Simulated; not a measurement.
# Charge state −1 of Ge_Ga in GaN (F-43m)

One charge state (−1) of a substitutional impurity in GaN (F-43m), run in a cell of 54 host atoms with 1 Ga taken out and 1 Ge put in.

Program: an electronic-structure code. Level of theory: plane-wave PAW DFT, r2SCAN and HSE06; relaxation and single points of a defect supercell at fixed charge in a uniform background. Results are calculated unless marked as measured.

## Step 1: Starting point

The cell holds 54 atoms: 26 Ga, 27 N and 1 Ge. Cell: a = 9.542 Å, b = 9.542 Å, c = 9.542 Å, α = 60.0°, β = 60.0°, γ = 60.0°. It derives from GaN (space group F-43m). Nearest the centre at fractional (0.333, 0.667, 0.667): Ge35 at 0.00 Å, N36 at 1.95 Å, N34 at 1.95 Å, N30 at 1.95 Å, N18 at 1.95 Å, Ga13 at 3.18 Å, Ga5 at 3.18 Å, Ga23 at 3.18 Å. The cell carries charge −1.

As a file:

```xyz
54
Lattice="0.0000 6.7473 6.7473 6.7473 0.0000 6.7473 6.7473 6.7473 0.0000" Properties=species:S:1:pos:R:3 pbc="T T T"
Ga    0.0000    0.0000    0.0000
N     1.1245    1.1245    1.1245
Ga    2.2491    2.2491    0.0000
N     3.3736    3.3736    1.1245
Ga    4.4982    4.4982    0.0000
N     5.6227    5.6227    1.1245
Ga    2.2491    0.0000    2.2491
N     3.3736    1.1245    3.3736
Ga    4.4981    2.2491    2.2491
N     5.6228    3.3736    3.3736
Ga    6.7473    4.4982    2.2491
N     7.8719    5.6227    3.3736
Ga    4.4982    0.0000    4.4982
N     5.6227    1.1245    5.6227
Ga    6.7473    2.2491    4.4982
N     7.8719    3.3736    5.6227
Ga    8.9964    4.4982    4.4982
N    10.1209    5.6227    5.6227
Ga    0.0000    2.2491    2.2491
N     1.1245    3.3736    3.3736
Ga    2.2491    4.4981    2.2491
N     3.3736    5.6228    3.3736
Ga    4.4982    6.7473    2.2491
N     5.6227    7.8719    3.3736
Ga    2.2491    2.2491    4.4981
N     3.3736    3.3736    5.6228
Ga    4.4981    4.4981    4.4981
N     5.6228    5.6228    5.6228
Ga    6.7473    6.7473    4.4981
N     7.8719    7.8719    5.6228
Ga    4.4982    2.2491    6.7473
N     5.6227    3.3736    7.8719
Ga    6.7473    4.4981    6.7473
N     7.8719    5.6228    7.8719
Ge    8.9964    6.7473    6.7473
N    10.1209    7.8719    7.8719
Ga    0.0000    4.4982    4.4982
N     1.1245    5.6227    5.6227
Ga    2.2491    6.7473    4.4982
N     3.3736    7.8719    5.6227
Ga    4.4982    8.9964    4.4982
N     5.6227   10.1209    5.6227
Ga    2.2491    4.4982    6.7473
N     3.3736    5.6227    7.8719
Ga    4.4981    6.7473    6.7473
N     5.6228    7.8719    7.8719
Ga    6.7473    8.9964    6.7473
N     7.8719   10.1209    7.8719
Ga    4.4982    4.4982    8.9964
N     5.6227    5.6227   10.1209
Ga    6.7473    6.7473    8.9964
N     7.8719    7.8719   10.1209
Ga    8.9964    8.9964    8.9964
N    10.1209   10.1209   10.1209
```

The host's dielectric constants go in as inputs: 6.00 for the electrons alone, 10.56 with the ions, computed on the host (DFPT, PBEsol).

The cell's shortest repeat is 9.5 Å.

## Step 2: Relaxing the atoms, r2SCAN

Each atom starts 0.05 Å or so off its site in a random direction: a symmetric start keeps its symmetry, and would miss off-centre moves and Jahn–Teller distortions. Forces are taken on a 2×2×2 shifted mesh. The cell holds 1 electron more than the neutral one, with a uniform background that keeps it neutral on the whole.

Input file qm1.relax/input.yaml:

```yaml
crystal:
  lattice:
    - [0.0, 2.24909695, 2.24909695]
    - [2.24909695, 0.0, 2.24909695]
    - [2.24909695, 2.24909695, 0.0]
  atoms:
    - { symbol: Ga, position: [0.0, 0.0, 0.0] }
    - { symbol: "N", position: [0.25, 0.25, 0.25] }
  supercell: [3, 3, 3]
  defects: [{ substitution: { at: 34, symbol: Ge } }]
total_charge: -1
basis:
  ecutwfc: 500
  xc_grid: 2
hamiltonian:
  xc: r2scan
  pseudopotentials: { kind: paw, paw: { folder: soft_1 } }
kpoints:
  mp_grid: { grid: [2, 2, 2], shift: [0.5, 0.5, 0.5] }
scf:
  occupations: { method: fixed }
  max_iter: 80
output:
  forces: true
  charged_corrections:
    epsilon: 6.0
    static_epsilon: 10.56
    defect_position: [0.333333, 0.666667, 0.666667]
relax:
  f_tol: 0.02
  max_steps: 60
  random_displacement: { amplitude: 0.05, seed: 7184 }
checkpoint:
  write: "../qm1.relax.run"
  compress: false
  write_wavefunctions: true
  write_every: 100000
```

Run with:

```
dft run input.yaml --threads 32 --pin off --max-ram 84787MiB --backend cuda --events-out ev --progress --plain --runs-dir out --max-vram 78GiB
```

Numbers of over 12 decimals in the logs are rounded to 6 here.

The log of the run:

```text
[... repeated set-up lines and file paths are left out, and long positions are rounded to six places ...]
Engine: dft, aarch64-unknown-linux-gnu
Pseudopotentials: kind: paw
Pseudopotential: Ga, paw, valence charge 13, recommended cutoff 500 eV (meta_gga), soft_1/Ga.paw
Pseudopotential: N, paw, valence charge 5, recommended cutoff 500 eV (meta_gga), soft_1/N.paw
Pseudopotential: Ge, paw, valence charge 14, recommended cutoff 500 eV (meta_gga), soft_1/Ge.paw
Functional definition: r2SCAN
  parameter k0 = 0.174
  parameter k1 = 0.065
  parameter a1 = 4.9479
  exchange = r2scan_x(k0 = k0, k1 = k1, a1 = a1)
  correlation = r2scan_c
[...]
Crystal: 54 atoms, lattice volume = 614.353 Å³
Basis set: ecut = 500 eV, 15593 PW (Γ), exchange–correlation on 144×144×144 points (8 copies of the dense FFT grid, shifted against one another)
Bands: 298, of which v1, the nominal top of the filled ones, is band 244 counted from 1 (243 counted from 0)
Symmetry: 1 space group operations
k-points: 4 of 8 (time reversal used)
Non-local potential: Ga, projectors of the file, l = 0: 2, l = 1: 2, l = 2: 3, l = 3: 1
Non-local potential: N, projectors of the file, l = 0: 2, l = 1: 2, l = 2: 1
Non-local potential: Ge, projectors of the file, l = 0: 2, l = 1: 2, l = 2: 3, l = 3: 1
PAW form: soft (Blöchl's): semilocal exchange-correlation on the pseudo side does not see the compensation charge
PAW frozen core: Ga, regenerated for the run's functional (the file was generated under x = pbe(κ = 0.804, μ = 0.219515), c = pbe(β = 0.066725))
PAW frozen core: N, regenerated for the run's functional (the file was generated under x = pbe(κ = 0.804, μ = 0.219515), c = pbe(β = 0.066725))
PAW frozen core: Ge, regenerated for the run's functional (the file was generated under x = pbe(κ = 0.804, μ = 0.219515), c = pbe(β = 0.066725))
PAW one-centre angular grid: Ga, 590 points (default); XC on 160 Gauss nodes
PAW one-centre angular grid: N, 302 points (default); XC on 160 Gauss nodes
PAW one-centre angular grid: Ge, 590 points (default); XC on 160 Gauss nodes
Initial density: superposition of atomic densities (chi_scale 0.1, normalization cell, long waves kept (reshape's long-wave potential 0.10 eV rms))
Initial wavefunctions: pseudopotential atomic-orbital guess
[...]
Functional: x = r2scan, c = r2scan; τ floored in thin density (d = 2e-4 eV/Å³)
SCF iter   1: F=—  HF=-113269.803641 eV  |Δ(HF+E_count)|=         —  Δρ=1.10e-1  dr2=6.66e1  dr2_τ=7.92e0  Hψ=4084
preconditioner: auto → Resta (q_TF=auto, 2.626 Å⁻¹)  ε∞=4.4  [insulator: Δε(μ)=0.589 eV  Ē_g=17.859 eV  n_scr=168 (ndim 8)  ℏωp=33.1 eV  f_vac=0.000  ε∞_Penn≈4.4]
SCF iter   2: F=—  HF=-113256.540208 eV  |Δ(HF+E_count)|=    1.33e1  Δρ=4.88e-2  dr2=8.44e0  dr2_τ=1.02e0  Hψ=2296
[...]
SCF iter   8: F=-113257.708604 eV  HF=-113257.708589 eV  |Δ(HF+E_count)|=   2.40e-5  Δρ=4.97e-5  dr2=8.39e-6  dr2_τ=4.56e-7  Hψ=4161
SCF 1 converged in 8 iterations: F = -113257.708604 eV  dr2 = 8.39e-6
  greatest PAW one-centre occupation: 0.998 electrons in one spin orbital (limit 2), on the Ge atom at site 34 (counted from 0), in its partial waves of l = 2
relax step   1: F+E_penalty+E_count = -113257.70860359 eV  Δ(F+E_penalty+E_count) = +0.000e0 eV  max|allowed force component| = 1.838e0 eV/Å  Δτ_max = 0.0000 Å  (8 SCF iters, dr2 threshold 1.00e-5 eV, accepted)
[... the SCF cycles and remarks between the steps are left out from here to the last step ...]
relax step   2: F+E_penalty+E_count = -113258.65628258 eV  Δ(F+E_penalty+E_count) = -9.477e-1 eV  max|allowed force component| = 9.919e-1 eV/Å  Δτ_max = 0.0413 Å  (6 SCF iters, dr2 threshold 1.00e-4 eV, accepted)
relax step   3: F+E_penalty+E_count = -113259.09287095 eV  Δ(F+E_penalty+E_count) = -4.366e-1 eV  max|allowed force component| = 2.749e-1 eV/Å  Δτ_max = 0.0901 Å  (6 SCF iters, dr2 threshold 6.15e-5 eV, accepted)
relax step   4: F+E_penalty+E_count = -113259.11874170 eV  Δ(F+E_penalty+E_count) = -2.587e-2 eV  max|allowed force component| = 2.496e-2 eV/Å  Δτ_max = 0.0312 Å  (5 SCF iters, dr2 threshold 5.80e-6 eV, accepted)
[...]
SCF iter   1: F=—  HF=-113259.116878 eV  |Δ(HF+E_count)|=         —  Δρ=1.74e-4  dr2=8.49e-5  dr2_τ=2.94e-4  Hψ=2709
[...]
SCF iter   5: F=-113259.118933 eV  HF=-113259.118933 eV  |Δ(HF+E_count)|=   9.86e-8  Δρ=3.44e-6  dr2=6.25e-8  dr2_τ=1.65e-9  Hψ=3492
SCF 5 converged in 5 iterations: F = -113259.118933 eV  dr2 = 6.25e-8
relax step   5: F+E_penalty+E_count = -113259.11893348 eV  Δ(F+E_penalty+E_count) = -1.918e-4 eV  max|allowed force component| = 4.323e-3 eV/Å  Δτ_max = 0.0023 Å  (5 SCF iters, accepted)
[...]
NSCF: frozen V_eff on 4 k-points
the band table was solved once a step of the walk had ended and its energy, with any forces and stress, was formed, with the checks that follow a solve (5188 applications of the Hamiltonian). They found nothing against the state; [...]
[...]
iter 1 solved again at ethr=1.31e-11 eV; its pass at ethr=3.10e-3 eV (dr2=6.40e-8 eV) is discarded
SCF iter   1: F=—  HF=-113259.118933 eV  |Δ(HF+E_count)|=         —  Δρ=3.45e-6  dr2=6.25e-8  dr2_τ=1.66e-9  Hψ=4412
[...]
SCF iter   2: F=-113259.118933 eV  HF=-113259.118933 eV  |Δ(HF+E_count)|=   1.07e-8  Δρ=1.93e-6  dr2=2.22e-8  dr2_τ=7.15e-10  Hψ=3160
SCF 6 converged in 2 iterations: F = -113259.118933 eV  dr2 = 2.22e-8
[...]
NSCF: frozen V_eff on 4 k-points
the band table was solved once a step of the walk had ended and its energy, with any forces and stress, was formed, with the checks that follow a solve (3917 applications of the Hamiltonian). They found nothing against the state; [...]
SCF converged after 2 iterations
Free energy (F): -113259.118933 eV
Harris-Foulkes:  -113259.118933 eV  (|F-HF|=5.82e-9)
Internal energy: -113259.118933 eV  (E = F + TS)
E sigma→0 (E₀):  -113259.118933 eV
Fermi energy:    13.224947 eV
--- Per-component energies (eV) ---
  E_band       = -483.375936
  E_kinetic    = 6497.910245
  E_local      = -38796.698530  (includes V_loc(G=0)·N_el)
  E_nonlocal   = -1122.344756
  E_hartree    = 24305.821607
  E_xc         = -3151.857641
  E_vxc        = -3814.435802  (∫ρ·V_xc dr)
  E_paw        = -57827.586506  (= ΣΔE_a)
  E_vpaw       = -12068.144261  (= ΣTr[D̂ρ^β])
  E_aug_tail   = 0.000435  (compensation charges beyond the density's cutoff)
  E_vtau       = 208.692179  (kinetic-family band-sum trace: ∫τ·v_τ [+ j·A + Jᵃ·Aᵃ] dr)
  E_ewald      = -43145.500078
  E_core_change = -18.863709  (= ΣΔE_core)
  E_smearing   = -0.000000  (= −TS)
  E_closure    = -0.000000  (closes the sum)
  E_deformation_potential = -18.115927  (in the stress; not in F)
  Σ components = -113259.118933   (vs F -113259.118933, Δ=0.00e0)
--- Forces (eV/Å), atoms counted from 1 ---
  atom   1  Ga     0.00320106    -0.00067976     0.00001684
  atom   2  N     -0.00019869    -0.00005684    -0.00045912
  [... 2 atoms left out ...]
  atom   5  Ga    -0.00296690     0.00199748    -0.00085150
  [... 1 atom left out ...]
  [... 48 more lines of this table ...]
  max |Σ_I F_I| component: 1.93e-3 eV/Å
--- Charged-cell corrections in eV (Makov–Payne, q = -1.000 e, ε = 10.560) ---
  F (periodic)     = -113259.118933  (uncorrected; the corrections below are reported, never added to it)
  E_corr1          = +0.231646  (monopole, q²α_M/2εL)
  F Makov-Payne    = -113258.887288  (F + E_corr1; no measured alignment; for a localised charge, not one spread in a band: unchecked)
  no potential alignment in this run, which stands beside a crystal: run the host's input off dft write-host-input, and read the two finished runs by dft place-levels (neither reads a slab, a wire or a sheet, whose cell leaves a vacuum)
--- Band table (eV) ---
  k-point 0: bands = ["-15.2238", "-15.2238", "-15.2237", "-15.1144", "-15.1144", "-7.4167", "-6.8928", "-6.6393", "-6.5022", "-6.5021", [... rest cut ...]
  k-point 1: bands = ["-15.2238", "-15.2238", "-15.2237", "-15.1144", "-15.1144", "-7.3181", "-6.9115", "-6.7507", "-6.6257", "-6.5807", [... rest cut ...]
--- Relaxed structure (5 steps of the walk, 5 accepted, 0 SCFs on fresh bases) ---
  F+E_penalty+E_count = -113259.11893348 eV   max|allowed force component| = 4.323e-3 eV/Å
  atoms:
    - { symbol: Ga, position: [-0.000140, -0.000158, 0.000382] }
    - { symbol: N, position: [0.083211, 0.083080, 0.083612] }
    [... 2 atoms left out ...]
    - { symbol: Ga, position: [-0.000245, 0.001643, 0.665977] }
    [... 1 atom left out ...]
  [... 48 more lines of this table ...]
```

The job ended after 7.4 s (1 × NVIDIA GB200 with 32 threads of Arm Neoverse V2, shared host; peak memory 2.2 GiB).

Step by step:

```csv
step,energy less that of the first step (eV),largest force component (eV/Å)
1,0.0000,1.8384
2,-0.9477,0.9919
3,-1.3843,0.2749
4,-1.4101,0.0250
5,-1.4103,0.0043
```

The atoms that moved most (Å, from the sites as typed, ahead of the random displacement, the mean shift of all atoms taken out):

```csv
atom,dx,dy,dz,length
N18,-0.027,0.027,0.027,0.047
N34,0.027,0.027,-0.027,0.047
N30,0.027,-0.027,0.027,0.046
N36,-0.025,-0.025,-0.025,0.043
Ga33,-0.009,-0.009,-0.013,0.018
Ga29,-0.009,-0.013,-0.009,0.018
Ga17,-0.013,-0.009,-0.009,0.018
Ga31,0.009,0.009,-0.011,0.017
```

The largest force component ends at 0.0043 eV/Å, within the tolerance of 0.02 eV/Å. The energy fell by 1.41 eV, counted from the randomly displaced start.

Neighbours of Ge35 at the end:

```csv
atom,distance (Å)
N18,1.901
N34,1.902
N30,1.902
N36,1.904
Ga25,3.192
Ga13,3.192
Ga5,3.192
Ga47,3.192
Ga51,3.192
Ga21,3.192
Ga31,3.192
Ga23,3.192
Ga53,3.192
Ga17,3.194
Ga29,3.194
Ga33,3.194
```

[end of part 1 of 2]

[Logs are printed without paths, hosts, clocks, repeated set-up lines and the standing remarks that a program may print on its own settings, such as how far it seeks lower states.]

[Hosts, paths, dates, database ids (printed as entryN), source tags and the programs' standing remarks are cut or masked in the printed files.]

[A defect's name tells the site on which it was built; relaxed atoms can leave that site.]

[For some hosts the program warned that the k-mesh of the response run may be too coarse for force constants and the static dielectric constant; such warnings are not shown here.]
